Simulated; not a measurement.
## TiZnSe3 (model cell, started as cubic perovskite with Ti in the octahedra): phonon inputs changed

Aim: a phonon run on TiZnSe3 (model cell, started as cubic perovskite with Ti in the octahedra) at the usual settings, then tests of other inputs against it.

Method: DFT PBE, scalar-relativistic, plane waves, PAW; PAW set soft_1.

Report form: the programs' logs are mostly left out.

The structure was built from a prototype and need not be the compound's stable phase.

## (1) Set-up

It takes space group Pm-3m (No. 221, cubic). The conventional cell has a = 4.956 Å, b = 4.956 Å, c = 4.956 Å, α = 90.00°, β = 90.00°, γ = 90.00°. Zn has 12 Se at 3.50 Å nearest. Nearest to Ti lie 6 Se at 2.48 Å. Nearest to Se lie 2 Ti at 2.48 Å. Farther neighbours and most contacts between anions are not listed.

Coordinates:

```cif
data_structure
_symmetry_space_group_name_H-M 'P 1'
_symmetry_Int_Tables_number 1
_cell_length_a 4.9564
_cell_length_b 4.9564
_cell_length_c 4.9564
_cell_angle_alpha 90.000
_cell_angle_beta 90.000
_cell_angle_gamma 90.000
_cell_volume 121.76
loop_
_atom_site_label
_atom_site_type_symbol
_atom_site_fract_x
_atom_site_fract_y
_atom_site_fract_z
_atom_site_occupancy
Zn1 Zn 0.00000 0.00000 0.00000 1
Ti2 Ti 0.50000 0.50000 0.50000 1
Se3 Se 0.50000 0.50000 0.00000 1
Se4 Se 0.50000 0.00000 0.50000 1
Se5 Se 0.00000 0.50000 0.50000 1
```

## (2) Zone-centre response

The cell comes from relaxations at this level that are not shown. The zone centre comes first: it holds the modes that light can see, as far as symmetry allows. No field response is asked, since the mesh shows no gap.

The input, input.yaml:

```yaml
crystal:
  lattice:
    - [4.9563954824, 0.0, 0.0]
    - [0.0, 4.9563954824, 0.0]
    - [0.0, 0.0, 4.9563954824]
  atoms:
    - { symbol: Zn, position: [0.0, 0.0, 0.0] }
    - { symbol: Ti, position: [0.5, 0.5, 0.5] }
    - { symbol: Se, position: [0.5, 0.5, 0.0] }
    - { symbol: Se, position: [0.5, 0.0, 0.5] }
    - { symbol: Se, position: [0.0, 0.5, 0.5] }
kpoints:
  mp_grid: { grid: [8, 8, 8] }
hamiltonian:
  xc: pbe
  pseudopotentials: { kind: paw, paw: { folder: soft_1 } }
scf:
  occupations: { method: methfessel_paxton, width: 0.2 }
output:
  eigenvalues: true
phonons:
  method: dfpt
```

Run with:

```sh
dft run input.yaml --threads 4 --pin off --max-ram 16384MiB --backend cpu --events-out ev --progress --plain --runs-dir out
```

The job ended after 1.8 min (4 threads of Arm Neoverse V1, shared host; peak memory 2.4 GiB).

Numbers from this step:

* volume per atom: 24.35 Å³
* gap on the k-mesh: 0 eV
* sum-rule residual before enforcement: 2.21e-5 eV/Å²
* point group: m-3m
* highest optical mode at the zone centre (no LO-TO term): 194.6 cm⁻¹
* lowest optical zone-centre mode: -143.8 cm⁻¹

Patterns of degenerate modes are one choice out of their space. Modes at Γ, with each element's share of the kinetic energy (negative means imaginary):

```tsv
mode	frequency (cm⁻¹)	symmetry	Zn %	Ti %	Se %
1	-143.8	T1u	5	62	33
2	-143.8	T1u	5	62	33
3	-143.8	T1u	5	62	33
4	-76.8	T2u	0	0	100
5	-76.8	T2u	0	0	100
6	-76.8	T2u	0	0	100
7	-60.4	T1u	76	14	10
8	-60.4	T1u	76	14	10
9	-60.4	T1u	76	14	10
10	0.0	acoustic	19	14	68
11	0.0	acoustic	19	14	68
12	0.0	acoustic	19	14	68
13	194.6	T1u	0	11	89
14	194.6	T1u	0	11	89
15	194.6	T1u	0	11	89
```

Displacements in mode 3 (-143.8 cm⁻¹), the largest set to 1:
```
Zn1  0.00  0.00  0.24
Ti2  0.00 -0.02  1.00
Se3  0.00  0.01  0.01
Se4  0.00  0.00 -0.41
Se5  0.00  0.01 -0.41
```

Displacements in mode 7 (-60.4 cm⁻¹), the largest set to 1:
```
Zn1 -0.20  1.00  0.60
Ti2  0.10 -0.49 -0.30
Se3  0.03 -0.13 -0.17
Se4  0.03 -0.27 -0.08
Se5  0.06 -0.13 -0.08
```

Before it was imposed, the acoustic sum rule was missed by 2.2e-5 eV/Å². Small misses are needed for a sound result but don't prove that mesh and cutoff are converged. The lowest optical mode is imaginary, 143.8i cm⁻¹, so the energy falls along it.

## (3) The dispersion

Stability and thermal properties need the whole zone. Linear response on a 2×2×2 q mesh gives force constants as far as a supercell of that size would.

Changes to input.yaml since step 2:

```diff
@@ -22 +22,8 @@
   method: dfpt
+  qmesh: [2, 2, 2]
+  temperatures: { t_max: 1000, t_step: 50 }
+  qpath:
+    path:
+      - [[0.0, 0.0, 0.0], [0.0, 0.5, 0.0], [0.5, 0.5, 0.0], [0.0, 0.0, 0.0], [0.5, 0.5, 0.5], [0.0, 0.5, 0.0]]
+      - [[0.5, 0.5, 0.5], [0.5, 0.5, 0.0]]
+    npoints: 10
```

Run time: 8.1 min. Hardware: 4 threads; peak memory 1.9 GiB; 32 min of CPU time.

This step gave:

```
sum-rule residual before enforcement                    : 2.33e-5 eV/Å²
lowest frequency on the path                            : -143.8 cm⁻¹
highest frequency on the path or at a solved wavevector : 251.7 cm⁻¹
lowest mode on the q mesh (acoustic modes at Γ apart)   : -143.8 cm⁻¹
```

Frequencies (cm⁻¹) solved at each irreducible wavevector; negative means imaginary. Frequencies by wavevector, by row:

```tsv
q in reciprocal lattice units	star	mode 1	mode 2	mode 3	mode 4	mode 13	mode 14	mode 15
0 0 0	1	-143.8	-143.8	-143.8	-76.8	194.6	194.6	194.6
0 0 -0.5	3	-105.4	-105.4	-84.9	-65	204.4	205.1	213.7
0 -0.5 -0.5	3	-108	-80.5	-80.5	-67.5	196.2	222.2	232.1
-0.5 -0.5 -0.5	1	-113.6	-113.6	-113.6	-60.9	198.4	198.4	251.7
```

Symmetry leaves 4 wavevectors to solve. The lowest mode among them, the acoustic zeros apart, lies at Γ and is imaginary, 143.8i cm⁻¹, so the energy falls along it.

## (4) Test: Raman by displacements

The change under test: Raman by displacements. Against the base run the input also has a cap on SCF iterations.

This step: DFT PBE, scalar-relativistic, plane waves, PAW.

input.yaml, the sections that differ from step 3:

```yaml
scf:
  occupations: { method: methfessel_paxton, width: 0.2 }
  max_iter: 90
phonons:
  method: fd
  supercell: [1, 1, 1]
  raman: true
# crystal, kpoints, hamiltonian, output: as in step 3
```

The job ended after 0.03 s (4 threads; peak memory 0.03 GiB).

The program refused the input before any cycle.

The program's message: “Error: invalid value for `phonons.raman`: set with method: fd — Raman tensors are formed of the response to a field inside a basis, which finite displacements do not solve; remove raman or use method: …”

The fault put into the input: Raman tensors asked of finite displacements.

## (5) Test: Methfessel-Paxton smearing 0.05 eV

The change under test: Methfessel-Paxton smearing 0.05 eV. Smearing changes how the states near the Fermi level or the gap screen a displacement.

This step: DFT PBE, scalar-relativistic, plane waves, PAW; PAW set soft_1.

input.yaml, the sections that differ from step 4:

```yaml
scf:
  occupations: { method: methfessel_paxton, width: 0.05 }
phonons:
  method: dfpt
  qmesh: [2, 2, 2]
  temperatures: { t_max: 1000, t_step: 50 }
  qpath:
    path:
      - [[0.0, 0.0, 0.0], [0.0, 0.5, 0.0], [0.5, 0.5, 0.0], [0.0, 0.0, 0.0], [0.5, 0.5, 0.5], [0.0, 0.5, 0.0]]
      - [[0.5, 0.5, 0.5], [0.5, 0.5, 0.0]]
    npoints: 10
# crystal, kpoints, hamiltonian, output: as in step 4
```

Wall time 5.9 min (4 threads); peak memory 1.9 GiB.

The run was cut off at the time limit after its SCF cycle had converged; no result of it is taken.

The program's message: “Warning:”

## (6) Results

```yaml
highest_optical_mode_at_the_zone_centre_no_lo_to_term_base: 195 cm⁻¹
lowest_optical_zone_centre_mode_base: -144 cm⁻¹
```

What this shows: With Raman by displacements the run was refused at the start: Raman tensors asked of finite displacements. With Methfessel-Paxton smearing 0.05 eV the run was stopped at its time limit after 351 s, which says nothing on the setting. The base run itself has imaginary modes: it ran to its end, but the structure is not a minimum. With no gap, or one that is small against the smearing, the frequencies hang on the k mesh and the smearing, most of all near Kohn anomalies. The starting cell was built on a prototype and not taken from a measurement, so the phase need not exist. These are harmonic frequencies at zero temperature: anharmonic shifts, linewidths and thermal expansion are left out.

[Logs are printed without paths, hosts, clocks, repeated set-up lines and the standing remarks that a program may print on its own settings, such as how far it seeks lower states.]

[Hosts, paths, dates, database ids (printed as entryN), source tags and the programs' standing remarks are cut or masked in the printed files.]
